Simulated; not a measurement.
# Ag(110) / 1 × (1 Al(110), 1 Ag(110)) / Ag(110): do interface resistances add?, part 3 of 3

Aim: resistance against the number of bilayers, first Ag(110) / 1 × (1 Al(110), 1 Ag(110)) / Ag(110).

unnamed code; plane-wave DFT, PBE, PAW files; ballistic transport by layer matching (Landauer), zero bias.

So far. Step 6 (With 8 films, k-mesh 13×9×1, bilayers 8): The conductance of the junction is 4.4e14 S/m², 3.2 % under the 4.6e14 S/m² of the last finished run, within the error estimates, leads' steps apart, of 6.3 and 6.8 %.

**7. All levels side by side**

Times are for 4 threads of Arm Neoverse V2, shared host. The series side by side:

| no. | bilayers | area resistance that the stack adds (contact term taken off, spin by spin) (fΩ m²) | conductance of the junction (S/m²) | time | memory (GiB) |
| --- | --- | --- | --- | --- | --- |
| 1 | 1 | 0.2419 | 7.42e14 | 8.2 min | 2.4 |
| 2 | 2 | 0.5456 | 6.06e14 | 4.6 min | 3.0 |
| 3 | 4 | 0.9246 | 4.93e14 | 5 min | 2.7 |
| 4 | 6 | 1.089 | 4.56e14 | 6.1 min | 3.7 |
| 5 | 8 | 1.160 | 4.42e14 | 7.6 min | 4.7 |

**8. With 2 films**

A repeat with a changed input, to see how far the result depends on it.

This step: plane-wave DFT, PBE, PAW files; ballistic transport by layer matching (Landauer), zero bias; changed: scf.mixing.algorithm = "broyden", scf.mixing.beta = 0.7, scf.mixing.ndim = 8, kpoints.mp_grid.shift = [0.5, 0.5, 0.5].

System of this step: Ag(110) / 2 × (1 Al(110), 1 Ag(110)) / Ag(110). The cell holds 15 atoms: 13 Ag and 2 Al. Its edges and angles: a = 2.889 Å, b = 4.086 Å, c = 21.735 Å, α = 84.6°, β = 86.2°, γ = 90.0°. It derives from Ag and Al. Regions: lead, 12 atoms (12 Ag); films, 3 atoms (2 Al and 1 Ag). The structure is stacked along c, and the current runs across the ab planes.

File input.yaml:

```yaml
crystal:
  lattice:
    - [2.8893797293, 0.0, 0.0]
    - [0.0, 4.0862, 0.0]
    - [1.4446898646, 2.0431, 21.5900062706]
  atoms:
    - { symbol: Ag, position: [0.9832713126, 0.9832713126, 0.0334573748] }
    - { symbol: Ag, position: [0.4498139378, 0.4498139378, 0.1003721245] }
    - { symbol: Ag, position: [0.9163565629, 0.9163565629, 0.1672868741] }
    - { symbol: Ag, position: [0.3828991881, 0.3828991881, 0.2342016238] }
    - { symbol: Ag, position: [0.8494418133, 0.8494418133, 0.3011163734] }
    - { symbol: Ag, position: [0.3159844384, 0.3159844384, 0.3680311231] }
    - { symbol: Al, position: [0.7829922192, 0.7829922192, 0.4340155616] }
    - { symbol: Ag, position: [0.25, 0.25, 0.5] }
    - { symbol: Al, position: [0.7170077808, 0.7170077808, 0.5659844384] }
    - { symbol: Ag, position: [0.1840155616, 0.1840155616, 0.6319688769] }
    - { symbol: Ag, position: [0.6505581867, 0.6505581867, 0.6988836266] }
    - { symbol: Ag, position: [0.1171008119, 0.1171008119, 0.7657983762] }
    - { symbol: Ag, position: [0.5836434371, 0.5836434371, 0.8327131259] }
    - { symbol: Ag, position: [0.0501860622, 0.0501860622, 0.8996278755] }
    - { symbol: Ag, position: [0.5167286874, 0.5167286874, 0.9665426252] }
kpoints:
  mp_grid: { grid: [13, 9, 2], shift: [0.5, 0.5, 0.5] }
hamiltonian:
  xc: pbe
scf:
  occupations: { method: fermi_dirac, width: 0.1 }
  mixing: { algorithm: broyden, beta: 0.7, ndim: 8 }
output:
  transmission:
    leads: [[0, 1]]
    kmesh: [26, 18]
    e_range: [-0.27, 0.27]
    de: 0.036
  write_potential: true
  write_density: true
  volumetric_format: npy
```

Launch:

```bash
$ dft run input.yaml --threads 4 --pin off --max-ram 8192MiB --backend cpu --events-out ev --progress --plain --runs-dir out
```

Numbers of over 12 decimals in the logs are rounded to 6 here.

The program printed:

```text
[...]
Crystal: 15 atoms, lattice volume = 254.904 Å³
Basis set: ecut = 420 eV, 5003 PW (Γ)
Bands: 152, of which v1, the nominal top of the filled ones, is band 127 counted from 1 (126 counted from 0)
Symmetry: 2 space group operations
k-points: 117 of 234
[...]
SCF iter   1: F=—  HF=-99752.338898 eV  |F-HF|=—  |Δ(HF+E_count)|=         —  Δρ=1.62e-3  dr2=1.90e-2  ethr=1.77e-3  ⟨swp⟩=5.0  Hψ=55389  notcnv=0  defer=663
[...]
SCF iter   8: F=-99752.342666 eV  HF=-99752.342666 eV  |F-HF|=4.56e-8  |Δ(HF+E_count)|=   6.26e-8  Δρ=4.62e-6  dr2=8.03e-8  ethr=3.95e-11  ⟨swp⟩=7.3  Hψ=68512  notcnv=0
SCF 1 converged in 8 iterations: F = -99752.342666 eV  dr2 = 8.03e-8
[...]
transmission: 639 of 6372 steps passed
transmission: 1279 of 6372 steps passed
[...]
transmission: 6372 of 6372 steps passed
SCF converged after 8 iterations
Stability not checked: this state was not tested for a lower state beside it, because the mixer in use, unlike msr1, does not test its closes by its own steps (another_mixer; see scf.mixing.algorithm and scf.lower_state_search)
Free energy (F): -99752.342666 eV
[...]
Internal energy: -99752.193624 eV  (E = F + TS)
E sigma→0 (E₀):  -99752.268145 eV
Entropy (-TS):   -0.149042 eV (-9.936 meV/atom)
Fermi energy:    16.266567 eV
[...]
--- Band table (eV; the first three rows and the last of 117) ---
  k-point 0: bands = [... 123 lower, 13.8416, 15.0397, 15.6766, 16.0779, 17.3482, 17.7484, 18.1750, 18.8059, ... 21 higher]
  k-point 1: bands = [... 123 lower, 13.9488, 14.8626, 15.6753, 16.3170, 17.3787, 17.4681, 18.0748, 18.9605, ... 21 higher]
  k-point 2: bands = [... 123 lower, 13.7205, 14.4625, 15.1846, 15.9325, 16.0190, 16.8879, 17.3127, 18.0087, ... 21 higher]
  k-point 116: bands = [... 123 lower, 16.4807, 16.5912, 16.7296, 17.2638, 17.3436, 17.6315, 18.2243, 18.3890, ... 21 higher]
--- Transmission ---
  basis      : 101 plane waves across, 27 finite elements along
  points     : 236, standing for a mesh of 26 x 18
[...]
filled         : 23.0 meV under the level at which it is neutral
    channels       : 1.382479e0 a spin
[...]
slowest decay  : 0.0570 /Å at (0.0769, 0.5000)
  junction   : crystal 0 to crystal 0, 0.70 to 20.84 Å
    transmission   : 9.212263e-1 a spin
[...]
resistance     : 5.3624e-4 Ω µm² beyond half of each lead's own
```

Run time: 4.7 min. Hardware: 4 threads of Arm Neoverse V2, shared host; peak memory 2.8 GiB.

Numbers from this step:

```yaml
free_energy: -99752.3427 eV
energy_at_zero_smearing: -99752.2681 eV
fermi_energy: 16.27 eV
step_of_the_lead_s_potential: 2.7 meV
ballistic_conductance_of_the_lead: 9.02e14 S/m²
estimated_errors_of_the_lead_s_conductance: 0, 4.7, 0.3 % (band edges, k-mesh, distance from neutral)
lead_conductance_per_cell: 1.374 G₀
conductance_of_the_junction: 6.08e14 S/m²
junction_conductance_per_cell: 0.9263 G₀
estimated_errors_of_the_junction_s_conductance: 0, 0, 3.3, 0.4, 0 % (energy step, band edges, k-mesh, leads' steps, distance from neutral)
area_resistance_that_the_stack_adds_contact_term_taken_off_spin_by_spin: 0.5362 fΩ m²
```

Per spin. Table of transmission, zone mean by energy, zero at the Fermi level:

| energy (eV) | transmission, zone mean |
| --- | --- |
| -0.270 | 0.930 |
| -0.234 | 0.944 |
| -0.198 | 0.938 |
| -0.162 | 0.928 |
| -0.126 | 0.922 |
| -0.090 | 0.921 |
| -0.054 | 0.915 |
| -0.018 | 0.932 |
| 0.018 | 0.921 |
| 0.054 | 0.922 |
| 0.090 | 0.925 |
| 0.126 | 0.923 |
| 0.162 | 0.917 |
| 0.198 | 0.914 |
| 0.234 | 0.908 |
| 0.270 | 0.897 |

With the changed settings the conductance of the junction moves by 0.28 % from the earlier run's 6.1e14 S/m².

**9. What came out**

* area resistance, 1 film: 0.242 fΩ m²
* area resistance, 2 films: 0.546 fΩ m²
* area resistance, 4 films: 0.925 fΩ m²
* area resistance, 6 films: 1.09 fΩ m²
* area resistance, 8 films: 1.16 fΩ m²

**Reading.** The stack adds 0.24 fΩ m² with 1 film and 1.2 fΩ m² with 8. From 2 to 8 films it grows by 113 %. The last film adds 0.035 fΩ m², against 0.24 per film at the start: coherent reflections don't add like series resistors. Atoms sit on ideal sites and aren't relaxed. Al(110) is stretched by 0.94 % in plane to fit Ag(110), at its own atomic volume.

[Logs are printed without paths, hosts, clocks, repeated set-up lines and the standing remarks that a program may print on its own settings, such as how far it seeks lower states.]

[Hosts, paths, dates, database ids (printed as entryN), source tags and the programs' standing remarks are cut or masked in the printed files.]
